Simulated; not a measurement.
# 1T-CrSeTe monolayer in a perpendicular field, part 2 of 2

What dipole does a perpendicular field induce in the 1T-CrSeTe monolayer? A positive field points along +c.

Plane-wave DFT, PBE-D3(BJ), built-in PAW.

So far. Step 2 (Relaxation): The lattice constant a goes from 3.450 to 3.499 Å.

**3. Atoms held, field 0**

A sawtooth potential applies the field, turning back in the middle of the vacuum. With the dipole correction the typed value is the field outside the slab. The induced dipole is small, so the SCF threshold is tight.

The cell differs from the one that the last finished run ended in (c 37.412 → 21.210 Å).

File input.yaml:

```yaml
crystal:
  lattice:
    - [3.4989728817, 0.0, 0.0]
    - [-1.7494864409, 3.0301994027, 0.0]
    - [0.0, 0.0, 21.2095548121]
  atoms:
    - { symbol: Te, position: [0.6666666667, 0.3333333333, 0.4243370537], spin: -0.13 }
    - { symbol: Cr, position: [0.0, 0.0, 0.5115427309], spin: 2.45 }
    - { symbol: Se, position: [0.3333333333, 0.6666666667, 0.5756629463], spin: -0.11 }
magnetization:
  spin_polarized: true
kpoints:
  mp_grid: { grid: [18, 18, 1] }
  band_path:
    path: [[0, 0, 0], [0.5, 0, 0], [0.33333333, 0.33333333, 0], [0, 0, 0]]
    npoints: 16
hamiltonian:
  xc: pbe
  dispersion: d3bj
scf:
  occupations: { method: fermi_dirac, width: 0.02585 }
  convergence: { dr2_threshold: 1.0e-10 }
efield:
  axis: 3
  dipole_correction: true
  ramp_position: 0.97
  ramp_width: 0.06
  amplitude: 0
output:
  dos: { projected: true, e_range: [-6, 5] }
  write_potential: true
  write_density: true
  volumetric_format: npy
  elf: true
```

Launch:

```sh
$ dft run input.yaml --threads 2 --pin off --max-ram 3072MiB --backend cpu --events-out ev --progress --plain --runs-dir out
```

Numbers of over 12 decimals in the logs are rounded to 6 here.

What it wrote:

```text
[...]
Crystal: 3 atoms, lattice volume = 224.876 Å³
Basis set: ecut = 420 eV, 4385 PW (Γ)
Bands: 30, of which v1, the nominal top of the filled ones, is band 23 counted from 1 (22 counted from 0)
Symmetry: 6 space group operations
k-points: 37 of 324 (time reversal used)
[...]
Starting moments: Σ|m| = 2.69 μB on 3 of 3 sites
[...]
SCF iter   1: F=—  HF=-15828.896211 eV  |F-HF|=—  |Δ(HF+E_count)|=         —  Δρ=2.08e-2 (↑2.08e-2 ↓2.07e-2)  dr2=3.79e0  dr2_m=6.42e-2  M=2.132 μB ∫|m|=2.548 μB  β_m=1.00  ethr=3.10e-3  p=0.000 e·Å  D=7.44e-9 V/Å  ΔV_dip=-0.00 eV  dr2_dipole=1.56e-4  V_vac-E_F(+/−)=4.97/4.97 eV  ⟨swp⟩=11.0  Hψ=12048  notcnv=0
[...]
efield: sawtooth ramp at fractional position 0.9700 (set: `efield.ramp_position`, or a place that a band, a saddle search or an elastic batch's reference lends), width 0.0600; the density the first Hamiltonian is built on has a dipole p = 0.000 e·Å; the dipole correction subtracts the counter field D = 7.44e-9 V/Å, which shifts the + side's vacuum level by -0.00 eV against the − side's; the planar-averaged density in the ramp window peaks in size at 3.9e-6 e/Å³
[...]
SCF iter   2: F=—  HF=-15828.576532 eV  |F-HF|=—  |Δ(HF+E_count)|=   3.20e-1  Δρ=1.62e-2 (↑5.76e-3 ↓1.62e-2)  dr2=1.05e0  dr2_m=9.10e-2  M=2.310 μB ∫|m|=2.870 μB  β_m=0.43  ethr=3.10e-3  p=0.002 e·Å  D=1.39e-3 V/Å  ΔV_dip=-0.03 eV  dr2_dipole=6.87e-4  V_vac-E_F(+/−)=4.90/4.93 eV  ⟨swp⟩=2.4  Hψ=3941  notcnv=0  defer=155
density mixer auto → msr1: a metal under ldos (density of states about μ 1.06 of a free-electron gas's, 20 screened modes)
SCF iter   3: F=—  HF=-15828.746765 eV  |F-HF|=—  |Δ(HF+E_count)|=   1.70e-1  Δρ=8.18e-3 (↑6.57e-3 ↓8.18e-3)  dr2=5.48e-2  dr2_m=1.01e-1  M=2.433 μB ∫|m|=3.099 μB  β_m=0.70  ethr=2.29e-3  p=-0.011 e·Å  D=-8.71e-3 V/Å  ΔV_dip=0.18 eV  dr2_dipole=2.76e-4  V_vac-E_F(+/−)=5.10/4.91 eV  ⟨swp⟩=2.2  Hψ=3091  notcnv=0  defer=155
[...]
SCF iter  12: F=-15828.812960 eV  HF=-15828.812960 eV  |F-HF|=3.09e-11  |Δ(HF+E_count)|=  7.09e-11  Δρ=4.15e-8 (↑4.15e-8 ↓3.87e-8)  dr2=2.67e-12  dr2_m=2.76e-12  M=2.451 μB ∫|m|=3.158 μB  ethr=1.00e-12  p=-0.025 e·Å  D=-2.01e-2 V/Å  ΔV_dip=0.43 eV  dr2_dipole=1.22e-14  V_vac-E_F(+/−)=5.34/4.91 eV  ⟨swp⟩=9.9  Hψ=9443  notcnv=0
[...]
SCF 1 converged in 12 iterations: F = -15828.812960 eV  dr2 = 2.67e-12
[...]
NSCF: frozen V_eff on 49 k-points
efield: sawtooth ramp at fractional position 0.9700 (kept from the solve that this one continues, or follows in the run), width 0.0600; the density the first Hamiltonian is built on has a dipole p = -0.025 e·Å; the dipole correction subtracts the counter field D = -2.01e-2 V/Å, which shifts the + side's vacuum level by +0.43 eV against the − side's; the planar-averaged density in the ramp window peaks in size at 3.6e-6 e/Å³
SCF converged after 12 iterations
Magnetization: 2.4511 μB (24.2255 up, 21.7745 down)
Absolute magnetization: 3.1526 μB (∫|ρ↑−ρ↓|, with the PAW one-centre terms)
[...]
Per-site moments (μB) at R_I (Å): [(-0.120611, 1.129823), (2.471610, 1.004540), (-0.107070, 1.004540)]
Free energy (F): -15828.812960 eV
[...]
Internal energy: -15828.809461 eV  (E = F + TS)
E sigma→0 (E₀):  -15828.811210 eV
Entropy (-TS):   -0.003499 eV (-1.166 meV/atom)
Fermi energy:    -0.394781 eV
Dipole field:    D = -0.020116 V/Å  (p = -0.024999 e·Å, saw-weighted, corrected)
Work function:   Φ+ = 5.3353 eV   Φ− = 4.9087 eV
Levels:          The Fermi level and band energies are counted from a zero that moves with the ramp; work functions are not
[...]
--- Band table (eV; the first three rows and the last of 74) ---
  k-point 0 ↑: bands = [... 19 lower, -2.4023, -1.5645, -1.5645, -0.7744, 1.1507, 1.1507, 2.8514, 2.8514, ... 3 higher]
  k-point 1 ↑: bands = [... 19 lower, -2.3094, -1.5921, -1.5881, -0.7934, 0.9587, 1.1195, 2.5532, 2.7867, ... 3 higher]
  k-point 2 ↑: bands = [... 19 lower, -2.1727, -1.7010, -1.6493, -0.8642, 0.5326, 1.0180, 1.9335, 2.6303, ... 3 higher]
  k-point 36 ↓: bands = [... 19 lower, -3.4443, -2.3675, -2.2899, 1.4084, 1.5851, 1.6256, 2.3504, 2.7952, ... 3 higher]
```

It took 29 s on 2 threads of Intel Xeon 6975P-C (Granite Rapids), shared host; peak memory 0.86 GiB; 55 s of CPU time.

Numbers from this step:

- energy at zero smearing: -15828.8112 eV
- total moment: 2.451 μB
- site moments: -0.1206, 2.472, -0.1071 μB
- work function, upper face: 5.335 eV
- work function, lower face: 4.909 eV
- dipole along the normal: -0.02500 e·Å
- step between the vacuum levels: 0.4266 eV

Running mean over a fixed 2.5 Å (it still follows the layers) of the planar mean; the ramp of the sawtooth is left out. Table of electron's electrostatic potential energy less the Fermi level by z:

z (Å), electron's electrostatic potential energy less the Fermi level (eV) and a bar from the least value:
```
      3.0       4.91 #############################
      3.5       4.91 #############################
      4.0       4.91 #############################
      4.5       4.91 #############################
      5.0       4.90 #############################
      5.5       4.89 #############################
      6.0       4.84 #############################
      6.5       4.61 ############################
      7.0       3.71 ##########################
      7.5       2.19 ######################
      8.0       1.15 ###################
      8.5      -0.47 ##############
      9.0      -1.94 ##########
      9.5      -3.33 #######
     10.0      -4.38 ####
     10.5      -5.63 #
     11.0      -5.84 
     11.5      -5.74 
     12.0      -4.31 ####
     12.5      -1.89 ###########
     13.0       0.46 #################
     13.5       2.41 ######################
     14.0       4.09 ###########################
     14.5       5.04 #############################
     15.0       5.27 ##############################
     15.5       5.32 ##############################
     16.0       5.33 ##############################
     16.5       5.33 ##############################
     17.0       5.34 ##############################
     17.5       5.34 ##############################
     18.0       5.34 ##############################
```

The density of states has structure finer than the step of the table below, so its rows give means over 0.25 eV, whole bins alone (the curve runs from -6 to 1.99 eV). Peaks (eV: height): total -4.260: 6.56, -2.940: 5.45, -2.500: 5.61, -1.780: 5.27, -1.370: 5.29, -0.460: 11.8, 1.940: 5.56; up -4.260: 5.08, -2.990: 3.57, -2.500: 4.14, -1.370: 3.77, -0.710: 4.37, -0.460: 11.3, -0.240: 4.18; down -4.100: 3.00, -2.140: 2.70, -2.000: 3.24, -1.860: 3.18, -1.700: 2.81, 1.390: 2.57, 1.940: 4.78.

The density of states by energy, zero at the Fermi level; means over each step; values in states/eV a cell:

```tsv
energy (eV)	total	up	down
-5.75	0	0	0
-5.50	0.208	0.208	0
-5.25	0.684	0.424	0.260
-5.00	0.897	0.481	0.416
-4.75	1.37	0.900	0.468
-4.50	2.20	1.19	1.01
-4.25	3.93	2.37	1.57
-4.00	2.53	0.806	1.72
-3.75	2.01	1.03	0.978
-3.50	1.14	0.464	0.672
-3.25	2.05	1.58	0.469
-3.00	3.30	2.25	1.05
-2.75	3.08	1.55	1.54
-2.50	3.71	2.24	1.48
-2.25	2.75	1.41	1.34
-2.00	4.09	1.76	2.33
-1.75	4.16	1.83	2.34
-1.50	3.19	1.86	1.33
-1.25	3.26	1.58	1.68
-1.00	1.64	0.998	0.640
-0.75	2.93	2.39	0.546
-0.50	3.25	2.66	0.593
-0.25	3.10	2.71	0.387
0.00	1.41	1.11	0.301
0.25	0.957	0.719	0.238
0.50	0.783	0.592	0.191
0.75	0.744	0.480	0.264
1.00	1.21	0.361	0.846
1.25	2.61	1.22	1.39
1.50	2.64	1.19	1.45
1.75	1.67	1.15	0.519
```

Projected DOS per atom over height of the atomic layer and energy from the Fermi level. Layers: Te Cr Se from below.

Values in states/eV, 22 rows by 3 columns, each cell a mean:
```
0.55 1.89 0.36
0.40 1.84 0.49
0.24 1.05 0.33
0.25 0.33 0.18
0.35 0.33 0.17
0.53 0.74 0.23
0.68 2.14 0.40
0.60 1.47 0.50
0.64 0.85 0.49
1.20 1.39 0.82
1.53 1.48 1.24
1.05 1.01 1.10
0.61 1.44 1.41
0.86 1.08 1.33
0.45 0.62 0.77
0.54 0.39 0.65
1.04 0.47 1.12
1.19 0.57 1.49
0.55 0.33 0.46
0.41 0.21 0.24
0.12 0.08 0.07
0.00 0.00 0.00
```
Columns: height of the atomic layer (Å) from 9 to 12.2 (not evenly spaced); rows upwards: energy from the Fermi level (eV) from -5.96 to 1.96.

Projected DOS per atom, spin up over height of the atomic layer and energy from the Fermi level. Layers: Te Cr Se from below.

Ten even steps from '0' (0.00 states/eV) to '9' (2.02 states/eV), each cell a mean:
```
121
121
011
000
110
130
191
162
030
251
331
321
153
143
122
011
211
314
111
000
000
000
```
Columns: height of the atomic layer (Å) from 9 to 12.2 (not evenly spaced); rows upwards: energy from the Fermi level (eV) from -5.96 to 1.96.

Projected DOS per atom, spin down over height of the atomic layer and energy from the Fermi level. Layers: Te Cr Se from below.

Values in states/eV, 22 rows by 3 columns, each cell a mean:
```
0.32 1.45 0.09
0.14 1.32 0.10
0.07 0.77 0.09
0.05 0.20 0.03
0.09 0.10 0.03
0.15 0.11 0.04
0.28 0.13 0.06
0.36 0.12 0.07
0.57 0.14 0.33
0.68 0.25 0.52
0.86 0.69 0.96
0.34 0.43 0.78
0.40 0.32 0.71
0.47 0.25 0.62
0.12 0.11 0.30
0.35 0.12 0.29
0.63 0.24 0.80
0.54 0.18 0.64
0.25 0.09 0.14
0.23 0.08 0.09
0.01 0.00 0.00
0.00 0.00 0.00
```
Columns: height of the atomic layer (Å) from 9 to 12.2 (not evenly spaced); rows upwards: energy from the Fermi level (eV) from -5.96 to 1.96.

Deep bands are left out, so band numbers here count from the lowest band kept and differ from the log's. Electronic bands along the path, in eV, zero at the Fermi level; # counts the bands kept:

```tsv
point	up #6	up #7	up #8	up #9	down #4	down #5	down #6	down #7
Γ	-1.17	-0.38	1.55	1.55	-1.68	1.27	1.27	1.60
halfway	-1.37	-0.76	-0.03	0.82	-1.77	-1.20	0.00	1.14
M	-1.12	-0.80	-0.40	-0.34	-1.98	-1.93	-0.51	0.80
halfway	-2.06	-0.72	-0.46	-0.24	-2.35	-1.92	-1.81	1.38
K	-2.33	-0.72	-0.38	-0.35	-3.05	-1.97	-1.90	1.80
halfway	-1.39	-0.80	-0.23	0.46	-2.03	-1.21	-0.92	1.39
Γ	-1.17	-0.38	1.55	1.55	-1.68	1.27	1.27	1.60
```

Spin density in the ca plane at fractional y = 0.000, with atoms of Cr within 0.2 Å of it.

Ten even steps from '0' (0.0 e/Å³) to '9' (3.4 e/Å³), each cell a mean:
```
00000000000000000003651000000000000000000000
00000000000000000000110000000000000000000000
00000000000000000000000000000000000000000000
00000000000000000000000000000000000000000000
00000000000000000000000000000000000000000000
00000000000000000000000000000000000000000000
00000000000000000000000000000000000000000000
00000000000000000001320000000000000000000000
00000000000000000014972000000000000000000000
```
Columns run along c (16.0 Å, from fractional 0.17 to 0.92 of the cell), rows up along a (3.5 Å). Atoms in or near the plane, at fractional coordinates: Cr at (0.51, 0.00).

ELF of down spins in the ca plane at fractional y = 0.000, with atoms of Cr within 0.2 Å of it. It is the smooth field of the valence electrons, not physical close to the nuclei.

Values, 5 rows by 16 columns, each cell a mean:
```
0.00 0.00 0.00 0.01 0.10 0.28 0.24 0.69 0.24 0.17 0.03 0.00 0.00 0.00 0.00 0.00
0.00 0.00 0.01 0.10 0.47 0.57 0.52 0.17 0.59 0.60 0.20 0.01 0.00 0.00 0.00 0.00
0.00 0.00 0.01 0.18 0.64 0.56 0.56 0.33 0.71 0.72 0.34 0.03 0.00 0.00 0.00 0.00
0.00 0.00 0.00 0.06 0.35 0.53 0.45 0.20 0.47 0.49 0.14 0.01 0.00 0.00 0.00 0.00
0.00 0.00 0.00 0.01 0.05 0.19 0.21 0.84 0.22 0.10 0.02 0.00 0.00 0.00 0.00 0.00
```
Columns run along c (16.0 Å, from fractional 0.17 to 0.92 of the cell), rows up along a (3.5 Å). Atoms in or near the plane, at fractional coordinates: Cr at (0.51, 0.00).

Electrostatic potential energy in the ca plane at fractional y = 0.000, with atoms of Cr within 0.2 Å of it. With pseudopotentials it is smooth inside the atoms' cores, unlike the true potential.

Ten even steps from '0' (-28 eV) to '9' (5 eV), each cell a mean:
```
99999999999999998730000689999999999999999999
99999999999999888862014789999999999999999999
99999999999998777787667888999999999999999999
99999999999997645788888767899999999999999999
99999999999997534688988767899999999999999999
99999999999998656788888778899999999999999999
99999999999998888875346888999999999999999999
99999999999999988840001689999999999999999999
99999999999999998720000589999999999999999999
```
Columns run along c (16.0 Å, from fractional 0.17 to 0.92 of the cell; values clipped at the 3rd and 97th percentile), rows up along a (3.5 Å). Atoms in or near the plane, at fractional coordinates: Cr at (0.51, 0.00).

The work function of the upper face is 5.34 eV.

**4. Atoms held, field 0.1 V/Å**

input.yaml: that of step 3 with these lines changed.

```diff
@@ -27,5 +27,4 @@
   ramp_width: 0.06
-  amplitude: 0
+  amplitude: 0.1
 output:
-  dos: { projected: true, e_range: [-6, 5] }
   write_potential: true
@@ -33,2 +32 @@
   volumetric_format: npy
-  elf: true
```

What it wrote:

```text
[...]
Crystal: 3 atoms, lattice volume = 224.876 Å³
Basis set: ecut = 420 eV, 4385 PW (Γ)
Bands: 30, of which v1, the nominal top of the filled ones, is band 23 counted from 1 (22 counted from 0)
Symmetry: 6 space group operations
k-points: 37 of 324 (time reversal used)
[...]
Starting moments: Σ|m| = 2.69 μB on 3 of 3 sites
[...]
k-point 1 ↑: bands = [... 19 lower, -2.3275, -1.6018, -1.5977, -0.7923, 0.9504, 1.1107, 2.5417, 2.7749, ... 3 higher]
  k-point 2 ↑: bands = [... 19 lower, -2.1898, -1.7117, -1.6589, -0.8652, 0.5248, 1.0089, 1.9233, 2.6188, ... 3 higher]
  k-point 36 ↓: bands = [... 19 lower, -3.4517, -2.3680, -2.3092, 1.3952, 1.5744, 1.6138, 2.3424, 2.7879, ... 3 higher]
[key lines of the parts left out:]
SCF converged after 12 iterations
Magnetization: 2.4505 μB (24.2252 up, 21.7748 down)
Free energy (F): -15828.812130 eV
Fermi energy:    -0.404972 eV
Dipole field:    D = 0.006766 V/Å  (p = 0.008409 e·Å, saw-weighted, corrected)
```

Run time: 28 s. Hardware: 2 threads; peak memory 0.88 GiB.

The dipole is 0.00841 e·Å, 0.0334 e·Å from its value without field.

**5. Atoms held, field -0.1 V/Å**

input.yaml: that of step 4 with these lines changed.

```diff
@@ -27,3 +27,3 @@
   ramp_width: 0.06
-  amplitude: 0.1
+  amplitude: -0.1
 output:
```

What it wrote:

```text
[...]
Crystal: 3 atoms, lattice volume = 224.876 Å³
Basis set: ecut = 420 eV, 4385 PW (Γ)
Bands: 30, of which v1, the nominal top of the filled ones, is band 23 counted from 1 (22 counted from 0)
Symmetry: 6 space group operations
k-points: 37 of 324 (time reversal used)
[...]
Starting moments: Σ|m| = 2.69 μB on 3 of 3 sites
[...]
k-point 1 ↑: bands = [... 19 lower, -2.2923, -1.5834, -1.5796, -0.7956, 0.9659, 1.1272, 2.5637, 2.7975, ... 3 higher]
  k-point 2 ↑: bands = [... 19 lower, -2.1567, -1.6913, -1.6406, -0.8643, 0.5392, 1.0260, 1.9426, 2.6409, ... 3 higher]
  k-point 36 ↓: bands = [... 19 lower, -3.4379, -2.3681, -2.2715, 1.4207, 1.5948, 1.6364, 2.3574, 2.8015, ... 3 higher]
[key lines of the parts left out:]
SCF converged after 12 iterations
Magnetization: 2.4516 μB (24.2258 up, 21.7742 down)
Free energy (F): -15828.817129 eV
Fermi energy:    -0.385603 eV
Dipole field:    D = -0.046980 V/Å  (p = -0.058384 e·Å, saw-weighted, corrected)
```

Run time: 28 s. Hardware: 2 threads; peak memory 0.87 GiB.

The dipole is -0.0584 e·Å, -0.0334 e·Å from its value without field.

**6. Response, atoms held**

This step: plane-wave DFT, PBE-D3(BJ), built-in PAW; response to a field along the normal, atoms held.

The dipoles give the slope, and the difference of two potentials shows where the field is screened.

Numbers from this step:

* equivalent conductor thickness p/(ε₀AE): 5.700 Å
* distance between the outer atoms: 3.210 Å

Table of dipole of the cell by applied field:

```tsv
applied field (V/Å)	dipole of the cell (e·Å)
-0.1000	-0.0584
0.0000	-0.0250
0.1000	0.00841
```

The total moment stays at 2.45 μB for applied field from -0.1 to 0.1 V/Å.

Local field over the applied field, running mean. From the potentials at -0.1 and 0.1 V/Å; running mean over 2.5 Å. Table of local field over applied field by z:

```tsv
z (Å)	local field over applied field
4.12	0.999
4.57	0.996
5.01	0.991
5.45	0.977
5.89	0.947
6.33	0.886
6.78	0.780
7.22	0.638
7.66	0.484
8.10	0.331
8.54	0.192
8.98	0.0909
9.43	0.0457
9.87	0.0311
10.31	0.0222
10.90	0.0278
11.34	0.0463
11.78	0.0761
12.22	0.146
12.67	0.266
13.11	0.417
13.55	0.574
13.99	0.726
14.43	0.852
14.88	0.932
15.32	0.971
15.76	0.988
16.20	0.996
16.64	0.998
17.09	0.999
```

Electrons, planar mean, per unit field. Table of induced electron density by z:

z (Å), induced electron density (e/Å³ per V/Å) and a bar from the least value:
```
     4.12    0.00001 ###############
     4.57    0.00002 ###############
     5.01    0.00004 ###############
     5.45    0.00011 ################
     5.89    0.00026 ################
     6.33    0.00060 ##################
     6.78    0.00128 #####################
     7.22    0.00244 ##########################
     7.66    0.00347 ##############################
     8.10    0.00257 ##########################
     8.54    0.00078 ###################
     8.98    0.00067 ##################
     9.43    0.00049 #################
     9.87   -0.00023 ##############
    10.31   -0.00085 ############
    10.90    0.00032 #################
    11.34    0.00048 #################
    11.78   -0.00066 ############
    12.22   -0.00056 #############
    12.67   -0.00155 #########
    13.11   -0.00357 
    13.55   -0.00312 ##
    13.99   -0.00172 ########
    14.43   -0.00079 ############
    14.88   -0.00033 ##############
    15.32   -0.00013 ###############
    15.76   -0.00005 ###############
    16.20   -0.00002 ###############
    16.64   -0.00001 ###############
    17.09    0.00000 ###############
```

By hand: between -0.1 and 0.1 V/Å the dipole changes by 0.06679 e·Å, a slope of 0.3340 e·Å²/V. A perfect conductor of thickness t has p = ε₀AEt, so t = 180.95 × 0.3340 / 10.603 = 5.70 Å (e/ε₀ = 180.95 V·Å, A in Å²).

The induced dipole is that of a conductor 5.70 Å thick.

**7. Summary of results**

```
gap without field                          : none
work function, upper face                  : 5.34 eV
step between the vacuum levels             : 0.427 eV
equivalent conductor thickness, atoms held : 5.70 Å
```

In words: The induced dipole equals that of a perfect conductor 5.70 Å thick, while the outer atoms lie 3.21 Å apart. The two faces differ: the vacuum level above lies 0.43 eV higher than the one below. There is no gap over 0.03 eV, with or without the field. For an open d or f shell that can be the fault of a semilocal functional without a Hubbard term. The magnetic order is the one reached from the typed start; other orders were not compared. Spin-orbit coupling is left out, which matters for the bands of elements this heavy.

[Logs are printed without paths, hosts, clocks, repeated set-up lines and the standing remarks that a program may print on its own settings, such as how far it seeks lower states.]

[Hosts, paths, dates, database ids (printed as entryN), source tags and the programs' standing remarks are cut or masked in the printed files.]

[Maps of the electrostatic potential energy from the program leave out the sawtooth potential of an applied field or a dipole correction, so their vacuum need not be flat; planar profiles and work functions include it.]
